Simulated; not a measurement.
Computed results, one entry a study.

```json
{"subject": "1T-GeI2 monolayer in a perpendicular field", "lattice_ang": [[4.2075, -0.0, -0.0], [-2.1038, 3.6438, -0.0], [0.0, 0.0, 21.5237]], "atoms": [["I", 0.6667, 0.3333, 0.4181], ["Ge", 1.0, 0.0, 0.5], ["I", 0.3333, 0.6667, 0.5819]], "method": "plane-wave DFT, PBE-D4, built-in PAW (and 2 further levels or steps)", "program": "unnamed code", "settings_of_one_run": "cutoff 420 eV, 12×12×1 k-mesh, smearing width 0.05 eV, 1 layers, stack 1T-GeI2 monolayer", "cost": "10 runs, 6.1 min in all on 4 threads of Intel Xeon at 2.70GHz, shared host (the runs of this entry)", "notes": "The program’s warnings: xc potential rough in thin density. Semilocal functionals give gaps that are too small, and excitons are not included. The field series itself is without spin-orbit coupling.", "results": {"gap_without_field": "2.15 eV", "ionisation_energy_upper_face": "5.77 eV", "electron_affinity_upper_face": "3.63 eV", "equivalent_conductor_thickness_atoms_held": "5.70 Å"}}
```

[Logs are printed without paths, hosts, clocks, repeated set-up lines and the standing remarks that a program may print on its own settings, such as how far it seeks lower states.]

[Hosts, paths, dates, database ids (printed as entryN), source tags and the programs' standing remarks are cut or masked in the printed files.]

[Maps of the electrostatic potential energy from the program leave out the sawtooth potential of an applied field or a dipole correction, so their vacuum need not be flat; planar profiles and work functions include it.]
